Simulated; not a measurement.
# SiC/Be2C/Hf: a contact from a semiconductor to a metal

Wanted: barrier heights, local density of states and T(E) for SiC/Be2C/Hf. The semiconductor is SiC zinc blende(111), undoped, with its far face capped by hydrogen, and the metal is Hf hcp(0001), with Be2C fluorite(111) between them (whole trilayers). After relaxation the nearest pair at the metal is Hf–Be at 2.57 Å, at a slant. The common net has a side of 3.062 Å, which strains the semiconductor by -1.1 %, the layer between by +0.0 % and the metal by -4.3 %, against typed lattice constants near PBE's. The first steps treat the bulk crystals alone.

Calculated with an electronic-structure code; PBE DFT, plane waves, PAW files, in the first sound run; inputs show where later runs differ.

### 1. Set-up

It takes space group R3m (No. 160, trigonal). Conventional cell: a = 3.062 Å, b = 3.062 Å, c = 7.647 Å, α = 90.00°, β = 90.00°, γ = 120.00°. Nearest to Si lie 4 C at 1.88 to 1.91 Å. Nearest to C lie 4 Si at 1.88 to 1.91 Å. Farther neighbours are not listed.

As a file:

```cif
data_structure
_symmetry_space_group_name_H-M 'P 1'
_symmetry_Int_Tables_number 1
_cell_length_a 3.0620
_cell_length_b 3.0620
_cell_length_c 7.6466
_cell_angle_alpha 90.000
_cell_angle_beta 90.000
_cell_angle_gamma 120.000
_cell_volume 62.09
loop_
_atom_site_label
_atom_site_type_symbol
_atom_site_fract_x
_atom_site_fract_y
_atom_site_fract_z
_atom_site_occupancy
Si1 Si 0.00000 0.00000 0.00000 1
C2 C 0.00000 0.00000 0.25000 1
Si3 Si 0.33333 0.66667 0.33333 1
C4 C 0.33333 0.66667 0.58333 1
Si5 Si 0.66667 0.33333 0.66667 1
C6 C 0.66667 0.33333 0.91667 1
```

### 2. The strained electrode, 6 atoms, electrode SiC zinc blende(111)

The electrode is held to the junction's net and relaxed along the normal; its spacing is used for the ideal lead layers.

Input file input.yaml:

```yaml
crystal:
  lattice:
    - [3.062, 0.0, 0.0]
    - [-1.531, 2.6517697864, 0.0]
    - [0.0, 0.0, 7.6466139985]
  atoms:
    - { symbol: Si, position: [0.0, 0.0, 0.0] }
    - { symbol: C, position: [0.0, 0.0, 0.25] }
    - { symbol: Si, position: [0.3333333333, 0.6666666667, 0.3333333333] }
    - { symbol: C, position: [0.3333333333, 0.6666666667, 0.5833333333] }
    - { symbol: Si, position: [0.6666666667, 0.3333333333, 0.6666666667] }
    - { symbol: C, position: [0.6666666667, 0.3333333333, 0.9166666667] }
kpoints:
  mp_grid: { grid: [12, 12, 4] }
scf:
  occupations: { method: fermi_dirac, width: 0.1 }
  max_iter: 150
hamiltonian:
  xc: pbe
relax:
  f_tol: 0.01
  max_steps: 40
  cell: { fix: [a, b, angles] }
```

The run is started by

```console
> dft run input.yaml --threads 4 --pin off --max-ram 10240MiB --backend cpu --events-out ev --progress --plain --runs-dir out
```

Numbers of over 12 decimals in the logs are rounded to 6 here.

What it wrote:

```text
Engine: dft, aarch64-unknown-linux-gnu
Pseudopotentials: kind: paw
Pseudopotential: Si, paw, valence charge 4, recommended cutoff 420 eV (normal), Si.paw
Pseudopotential: C, paw, valence charge 4, recommended cutoff 420 eV (normal), C.paw
Functional definition: PBE
  parameter kappa = 0.804
  parameter beta = 0.066725
  exchange = pbe_x(kappa = kappa, mu = beta*pi^2/3)
  correlation = pbe_c(beta = beta)
Crystal: 6 atoms, lattice volume = 62.088 Å³
Basis set: ecut = 420 eV, 1213 PW (Γ), exchange–correlation on 48×48×108 points (8 copies of the dense FFT grid, shifted against one another)
Bands: 18, of which v1, the nominal top of the filled ones, is band 12 counted from 1 (11 counted from 0)
Symmetry: 18 space group operations
Space group: R3m (ITA 160), of the structure as read, at distance tolerance 4.0e-5 Å
k-points: 69 of 576 (time reversal used)
Non-local potential: Si, projectors of the file, l = 0: 2, l = 1: 2, l = 2: 2
Non-local potential: C, projectors of the file, l = 0: 2, l = 1: 2, l = 2: 1
PAW form: soft (Blöchl's): semilocal exchange-correlation on the pseudo side does not see the compensation charge
PAW one-centre angular grid: Si, 110 points (default); XC on 64 Gauss nodes
PAW one-centre angular grid: C, 110 points (default); XC on 64 Gauss nodes
Initial density: superposition of atomic densities (neutral atoms: chi_scale 0, normalization atom), corrected by the library's trained network
Initial wavefunctions: pseudopotential atomic-orbital guess
Functional: x = pbe(κ = 0.804, μ = 0.219515), c = pbe(β = 0.066725)
SCF iter   1: F=—  HF=-2661.445163 eV  |F-HF|=—  |Δ(HF+E_count)|=         —  Δρ=2.25e-3  dr2=3.21e-3  ethr=1.77e-3  ⟨swp⟩=5.8  Hψ=7201  notcnv=0
preconditioner: auto → none  [insulator: Δε(μ)=1.292 eV  Ē_g=11.957 eV  σ=0.100 eV  W_gap=1.00  n_scr=4 (ndim 8)  ℏωp=23.1 eV  f_vac=0.000  D(μ)=0.00/eV (n_scr^D=0)  ε∞_Penn≈4.7]
SCF iter   2: F=—  HF=-2661.445259 eV  |F-HF|=—  |Δ(HF+E_count)|=   9.58e-5  Δρ=5.54e-4  dr2=5.37e-5  ethr=1.34e-5  ⟨swp⟩=2.3  Hψ=2575  notcnv=0
SCF iter   3: F=—  HF=-2661.445442 eV  |F-HF|=—  |Δ(HF+E_count)|=   1.83e-4  Δρ=2.57e-4  dr2=1.11e-5  ethr=2.24e-7  ⟨swp⟩=2.8  Hψ=1979  notcnv=0
iter 4 did not close the SCF: its close was put off for the readings that it lacked (scf_convergence_deferred on its scf_iter line)
SCF iter   4: F=-2661.445487 eV  HF=-2661.445487 eV  |F-HF|=1.77e-7  |Δ(HF+E_count)|=   4.53e-5  Δρ=1.35e-5  dr2=5.08e-8  ethr=4.62e-8  ⟨swp⟩=2.0  Hψ=1946  notcnv=0
iter 5 did not close the SCF: its close was put off for the readings that it lacked (scf_convergence_deferred on its scf_iter line)
SCF iter   5: F=-2661.445487 eV  HF=-2661.445487 eV  |F-HF|=8.09e-10  |Δ(HF+E_count)|=   1.98e-7  Δρ=1.78e-6  dr2=1.58e-9  ethr=2.12e-10  ⟨swp⟩=2.0  Hψ=1970  notcnv=0
SCF iter   6: F=-2661.445487 eV  HF=-2661.445487 eV  |F-HF|=9.23e-11  |Δ(HF+E_count)|=   1.06e-9  Δρ=4.27e-7  dr2=6.74e-11  ethr=6.57e-12  ⟨swp⟩=1.3  Hψ=3547  notcnv=0
SCF 1 converged in 6 iterations: F = -2661.445487 eV  dr2 = 6.74e-11
  greatest PAW one-centre occupation: 0.645 electrons in one spin orbital (limit 2), on the C atom at site 5 (counted from 0), in its partial waves of l = 0
relax step   1: F+E_penalty+E_count = -2661.44548731 eV  Δ(F+E_penalty+E_count) = +0.000e0 eV  max|allowed force component| = 1.678e-1 eV/Å  Δτ_max = 0.0000 Å  P = +3.336 GPa  Ω = 62.088 Å³  fix = [a, b, alpha, beta, gamma]  reactions: a +6.807, b +6.807 GPa  (6 SCF iters, dr2 threshold 1.00e-7 eV, accepted)
Crystal: 6 atoms, lattice volume = 61.856 Å³
Initial density: handed on by an earlier stage of this run
Initial wavefunctions: those handed on with the density
iter 1 solved again at ethr=3.42e-6 eV; its pass at ethr=3.10e-3 eV (dr2=8.20e-4 eV) is discarded
SCF iter   1: F=—  HF=-2661.449969 eV  |F-HF|=—  |Δ(HF+E_count)|=         —  Δρ=1.14e-3  dr2=8.77e-4  ethr=3.42e-6  ⟨swp⟩=2.8  Hψ=6910  notcnv=0
preconditioner: auto → none  [insulator: Δε(μ)=1.330 eV  Ē_g=12.000 eV  σ=0.100 eV  W_gap=1.00  n_scr=4 (ndim 8)  ℏωp=23.1 eV  f_vac=0.000  D(μ)=0.00/eV (n_scr^D=0)  ε∞_Penn≈4.7]
SCF iter   2: F=—  HF=-2661.449683 eV  |F-HF|=—  |Δ(HF+E_count)|=   2.86e-4  Δρ=2.84e-4  dr2=3.79e-5  ethr=3.42e-6  ⟨swp⟩=2.1  Hψ=1889  notcnv=0
SCF iter   3: F=—  HF=-2661.449708 eV  |F-HF|=—  |Δ(HF+E_count)|=   2.57e-5  Δρ=7.86e-5  dr2=2.00e-6  ethr=1.58e-7  ⟨swp⟩=2.2  Hψ=2088  notcnv=0
iter 4 did not close the SCF: its close was put off for the readings that it lacked (scf_convergence_deferred on its scf_iter line)
SCF iter   4: F=-2661.449709 eV  HF=-2661.449709 eV  |F-HF|=3.01e-8  |Δ(HF+E_count)|=   1.20e-7  Δρ=1.21e-5  dr2=3.70e-8  ethr=8.33e-9  ⟨swp⟩=2.0  Hψ=2070  notcnv=0
iter 5 did not close the SCF: its close was put off for the readings that it lacked (scf_convergence_deferred on its scf_iter line)
SCF iter   5: F=-2661.449709 eV  HF=-2661.449709 eV  |F-HF|=7.31e-10  |Δ(HF+E_count)|=   3.32e-8  Δρ=1.43e-6  dr2=6.96e-10  ethr=1.54e-10  ⟨swp⟩=2.8  Hψ=2153  notcnv=0
SCF iter   6: F=-2661.449709 eV  HF=-2661.449709 eV  |F-HF|=2.27e-11  |Δ(HF+E_count)|=  8.55e-10  Δρ=2.47e-7  dr2=1.65e-11  ethr=2.90e-12  ⟨swp⟩=1.0  Hψ=3538  notcnv=0
SCF 2 converged in 6 iterations: F = -2661.449709 eV  dr2 = 1.65e-11
  greatest PAW one-centre occupation: 0.646 electrons in one spin orbital (limit 2), on the C atom at site 5 (counted from 0), in its partial waves of l = 0
relax step   2: F+E_penalty+E_count = -2661.44970862 eV  Δ(F+E_penalty+E_count) = -4.221e-3 eV  max|allowed force component| = 1.376e-1 eV/Å  Δτ_max = 0.0001 Å  P = +4.158 GPa  Ω = 61.856 Å³  energy of the carried Pulay correction = +4.177e-4 eV  fix = [a, b, alpha, beta, gamma]  reactions: a +6.979, b +6.979 GPa  (6 SCF iters, dr2 threshold 6.00e-7 eV, accepted)
Crystal: 6 atoms, lattice volume = 61.717 Å³
iter 1 solved again at ethr=2.31e-6 eV; its pass at ethr=3.10e-3 eV (dr2=5.53e-4 eV) is discarded
SCF iter   1: F=—  HF=-2661.451953 eV  |F-HF|=—  |Δ(HF+E_count)|=         —  Δρ=1.02e-3  dr2=6.25e-4  ethr=2.31e-6  ⟨swp⟩=2.7  Hψ=6809  notcnv=0
preconditioner: auto → none  [insulator: Δε(μ)=1.315 eV  Ē_g=12.016 eV  σ=0.100 eV  W_gap=1.00  n_scr=4 (ndim 8)  ℏωp=23.2 eV  f_vac=0.000  D(μ)=0.00/eV (n_scr^D=0)  ε∞_Penn≈4.7]
SCF iter   2: F=—  HF=-2661.451720 eV  |F-HF|=—  |Δ(HF+E_count)|=   2.33e-4  Δρ=2.84e-4  dr2=3.46e-5  ethr=2.31e-6  ⟨swp⟩=2.4  Hψ=1945  notcnv=0
SCF iter   3: F=—  HF=-2661.451729 eV  |F-HF|=—  |Δ(HF+E_count)|=   9.67e-6  Δρ=6.49e-5  dr2=1.22e-6  ethr=1.44e-7  ⟨swp⟩=2.6  Hψ=2050  notcnv=0
iter 4 did not close the SCF: its close was put off for the readings that it lacked (scf_convergence_deferred on its scf_iter line)
SCF iter   4: F=-2661.451729 eV  HF=-2661.451729 eV  |F-HF|=7.45e-9  |Δ(HF+E_count)|=   3.54e-8  Δρ=1.21e-5  dr2=4.23e-8  ethr=5.10e-9  ⟨swp⟩=2.1  Hψ=2046  notcnv=0
iter 5 did not close the SCF: its close was put off for the readings that it lacked (scf_convergence_deferred on its scf_iter line)
SCF iter   5: F=-2661.451729 eV  HF=-2661.451729 eV  |F-HF|=4.53e-10  |Δ(HF+E_count)|=   1.23e-8  Δρ=1.26e-6  dr2=5.01e-10  ethr=1.76e-10  ⟨swp⟩=2.2  Hψ=2077  notcnv=0
SCF iter   6: F=-2661.451729 eV  HF=-2661.451729 eV  |F-HF|=1.64e-11  |Δ(HF+E_count)|=  5.22e-10  Δρ=2.13e-7  dr2=1.12e-11  ethr=2.09e-12  ⟨swp⟩=1.0  Hψ=3520  notcnv=0
SCF 3 converged in 6 iterations: F = -2661.451729 eV  dr2 = 1.12e-11
relax step   3: F+E_penalty+E_count = -2661.45172934 eV  Δ(F+E_penalty+E_count) = -2.021e-3 eV  max|allowed force component| = 3.960e-2 eV/Å  Δτ_max = 0.0022 Å  P = +4.638 GPa  Ω = 61.717 Å³  energy of the carried Pulay correction = +6.682e-4 eV  fix = [a, b, alpha, beta, gamma]  reactions: a +6.914, b +6.914 GPa  (6 SCF iters, dr2 threshold 6.00e-7 eV, accepted)
[...]
relax step   4: F+E_penalty+E_count = -2661.45183903 eV  Δ(F+E_penalty+E_count) = -1.097e-4 eV  max|allowed force component| = 3.415e-3 eV/Å  Δτ_max = 0.0010 Å  P = +4.568 GPa  Ω = 61.733 Å³  energy of the carried Pulay correction = +6.391e-4 eV  fix = [a, b, alpha, beta, gamma]  reactions: a +6.820, b +6.820 GPa  (6 SCF iters, dr2 threshold 9.80e-8 eV, accepted)
[...]
relax step   5: F+E_penalty+E_count = -2661.45182716 eV  Δ(F+E_penalty+E_count) = +1.187e-5 eV  max|allowed force component| = 4.087e-5 eV/Å  Δτ_max = 0.0001 Å  P = +4.537 GPa  Ω = 61.741 Å³  energy of the carried Pulay correction = +6.243e-4 eV  fix = [a, b, alpha, beta, gamma]  reactions: a +6.804, b +6.804 GPa  (6 SCF iters, dr2 threshold 1.02e-8 eV, accepted)
Initial wavefunctions: pseudopotential atomic-orbital guess (no wavefunctions were taken with the density)
iter 1 solved again at ethr=7.74e-8 eV; its pass at ethr=3.10e-3 eV (dr2=1.86e-5 eV) is discarded
SCF iter   1: F=—  HF=-2661.451238 eV  |F-HF|=—  |Δ(HF+E_count)|=         —  Δρ=2.79e-5  dr2=6.69e-8  ethr=7.74e-8  ⟨swp⟩=3.0  Hψ=10496  notcnv=0
preconditioner: auto → none  [insulator: Δε(μ)=1.304 eV  Ē_g=12.010 eV  σ=0.100 eV  W_gap=1.00  n_scr=4 (ndim 8)  ℏωp=23.2 eV  f_vac=0.000  D(μ)=0.00/eV (n_scr^D=0)  ε∞_Penn≈4.7]
SCF iter   2: F=—  HF=-2661.451256 eV  |F-HF|=—  |Δ(HF+E_count)|=   1.78e-5  Δρ=1.42e-5  dr2=1.56e-8  ethr=2.79e-10  ⟨swp⟩=2.1  Hψ=2078  notcnv=0
SCF iter   3: F=—  HF=-2661.451256 eV  |F-HF|=—  |Δ(HF+E_count)|=   5.81e-8  Δρ=2.75e-6  dr2=7.77e-10  ethr=6.51e-11  ⟨swp⟩=2.1  Hψ=2040  notcnv=0
iter 4 did not close the SCF: its close was put off for the readings that it lacked (scf_convergence_deferred on its scf_iter line)
SCF iter   4: F=-2661.451256 eV  HF=-2661.451256 eV  |F-HF|=2.27e-11  |Δ(HF+E_count)|=   2.24e-9  Δρ=4.68e-7  dr2=5.34e-11  ethr=3.24e-12  ⟨swp⟩=2.6  Hψ=2119  notcnv=0
iter 5 did not close the SCF: its close was put off for the readings that it lacked (scf_convergence_deferred on its scf_iter line)
SCF iter   5: F=-2661.451256 eV  HF=-2661.451256 eV  |F-HF|=1.82e-12  |Δ(HF+E_count)|=  3.09e-11  Δρ=1.60e-7  dr2=7.02e-12  ethr=1.00e-12  ⟨swp⟩=1.0  Hψ=1242  notcnv=0
SCF iter   6: F=-2661.451256 eV  HF=-2661.451256 eV  |F-HF|=9.09e-13  |Δ(HF+E_count)|=  9.09e-13  Δρ=2.46e-8  dr2=1.91e-13  ethr=1.00e-12  ⟨swp⟩=2.8  Hψ=3834  notcnv=0
SCF 6 converged in 6 iterations: F = -2661.451256 eV  dr2 = 1.91e-13
relax step   6: F+E_penalty+E_count = -2661.45125563 eV  Δ(F+E_penalty+E_count) = +5.715e-4 eV  max|allowed force component| = 2.726e-5 eV/Å  Δτ_max = 0.0000 Å  P = +4.521 GPa  Ω = 61.741 Å³  fix = [a, b, alpha, beta, gamma]  reactions: a +6.795, b +6.795 GPa  stress off target by 2.77e-2 GPa on what of the cell is left free  SCF on the basis re-selected at this cell (its energy is not comparable with the rows above)  (6 SCF iters)
basis re-selected at this cell: Δ(F+E_penalty+E_count) = +5.715e-4 eV, ΔP = -0.016 GPa vs the last step (what re-selecting the basis moved, of the pressure what is left beyond the Pulay correction that the steps carried, after the strain that the cell walked since its last selection, with what the two solves' SCF thresholds leave and, on support functions, any second-order correction that the steps lacked; it is no m [...]
SCF converged after 6 iterations
Free energy (F): -2661.451256 eV
Harris-Foulkes:  -2661.451256 eV  (|F-HF|=9.09e-13)
Internal energy: -2661.451193 eV  (E = F + TS)
E sigma→0 (E₀):  -2661.451224 eV
Entropy (-TS):   -0.000063 eV (-0.010 meV/atom)
Fermi energy:    10.323045 eV
--- Per-component energies (eV) ---
  E_band       = 87.397049
  E_kinetic    = 408.053355
  E_local      = -312.239652  (includes V_loc(G=0)·N_el)
  E_nonlocal   = 155.758674
  E_hartree    = 96.016873
  E_xc         = -316.800247
  E_vxc        = -328.487491  (∫ρ·V_xc dr)
  E_paw        = -1836.350423  (= ΣΔE_a)
  E_vpaw       = -27.721629  (= ΣTr[D̂ρ^β])
  E_aug_tail   = 0.000039  (compensation charges beyond the density's cutoff)
  E_ewald      = -855.889812
  E_smearing   = -0.000063  (= −TS)
  E_closure    = -0.000000  (closes the sum)
  Σ components = -2661.451256   (vs F -2661.451256, Δ=0.00e0)
--- Forces (eV/Å), atoms counted from 1 ---
  atom   1  Si     0.00000000    -0.00000000    -0.00002702
  atom   2  C      0.00000000     0.00000000     0.00002751
  atom   3  Si     0.00000000    -0.00000000    -0.00002702
  atom   4  C      0.00000000     0.00000000     0.00002751
  atom   5  Si    -0.00000000    -0.00000000    -0.00002702
  atom   6  C      0.00000000     0.00000000     0.00002751
  max |Σ_I F_I| component: 1.47e-6 eV/Å
--- Stress (GPa, compression-positive) ---
        6.795109      -0.000000      -0.000000
        0.000000       6.795109      -0.000000
       -0.000000      -0.000000      -0.027690
  P = ⅓ Tr σ = 4.5208 GPa (45.208 kbar)
--- Relaxed structure (5 steps of the walk, 5 accepted, 1 SCFs on fresh bases) ---
  F+E_penalty+E_count = -2661.45125563 eV   max|allowed force component| = 2.726e-5 eV/Å   (the final SCF, on the basis selected at the relaxed cell)
  cell:  # Å, volume = 61.7409 Å³
    - [3.062000, 0, 0]
    - [-1.531000, 2.651770, 0]
    - [0, 0, 7.603824]
  atoms:
    - { symbol: Si, position: [0, 0, 0.000448966] }
    - { symbol: C, position: [0, 0, 0.249551] }
    - { symbol: Si, position: [0.333333, 0.666667, 0.333782] }
    - { symbol: C, position: [0.333333, 0.666667, 0.582884] }
    - { symbol: Si, position: [0.666667, 0.333333, 0.667116] }
    - { symbol: C, position: [0.666667, 0.333333, 0.916218] }
```

The job ended after 11 s (4 threads of Arm Neoverse V2, shared host; peak memory 0.42 GiB; 42 s of CPU time).

Relaxation path:

```
step  energy less that of the first step (eV)  largest force component (eV/Å)  pressure (GPa)  volume (Å³)
   1                                   0.0000                          0.1678            3.34        62.09
   2                                  -0.0042                          0.1376            4.16        61.86
   3                                  -0.0062                          0.0396            4.64        61.72
   4                                  -0.0064                          0.0034            4.57        61.73
   5                                  -0.0063                          0.0000            4.54        61.74
  6*                                  -0.0058                          0.0000            4.52        61.74
```

Relaxation steps marked * repeat the geometry before them on a plane-wave basis chosen anew for their cell, so energy and pressure can jump there.

Forces are held to the 18 operations that the run works with; a distortion that breaks them can't arise in this run.

| conventional cell, symmetrised | before | after | change |
| --- | --- | --- | --- |
| a (Å) | 3.062 | 3.062 | +0.0 % |
| b (Å) | 3.062 | 3.062 | +0.0 % |
| c (Å) | 7.647 | 7.604 | -0.6 % |
| volume (Å³/atom) | 10.35 | 10.29 | -0.6 % |

Final coordinates:

```cif
data_structure
_symmetry_space_group_name_H-M 'P 1'
_symmetry_Int_Tables_number 1
_cell_length_a 3.0620
_cell_length_b 3.0620
_cell_length_c 7.6038
_cell_angle_alpha 90.000
_cell_angle_beta 90.000
_cell_angle_gamma 120.000
_cell_volume 61.74
loop_
_atom_site_label
_atom_site_type_symbol
_atom_site_fract_x
_atom_site_fract_y
_atom_site_fract_z
_atom_site_occupancy
Si1 Si 0.00000 0.00000 0.00045 1
C2 C 0.00000 0.00000 0.24955 1
Si3 Si 0.33333 0.66667 0.33378 1
C4 C 0.33333 0.66667 0.58288 1
Si5 Si 0.66667 0.33333 0.66712 1
C6 C 0.66667 0.33333 0.91622 1
```

Numbers from this step:

```
free energy  : -2661.4513 eV
Fermi energy : 10.32 eV
pressure     : 4.521 GPa
```

The relaxation ends with a largest force component of 2.7e-5 eV/Å.

[end of part 1 of 5]

[Logs are printed without paths, hosts, clocks, repeated set-up lines and the standing remarks that a program may print on its own settings, such as how far it seeks lower states.]

[Hosts, paths, dates, database ids (printed as entryN), source tags and the programs' standing remarks are cut or masked in the printed files.]
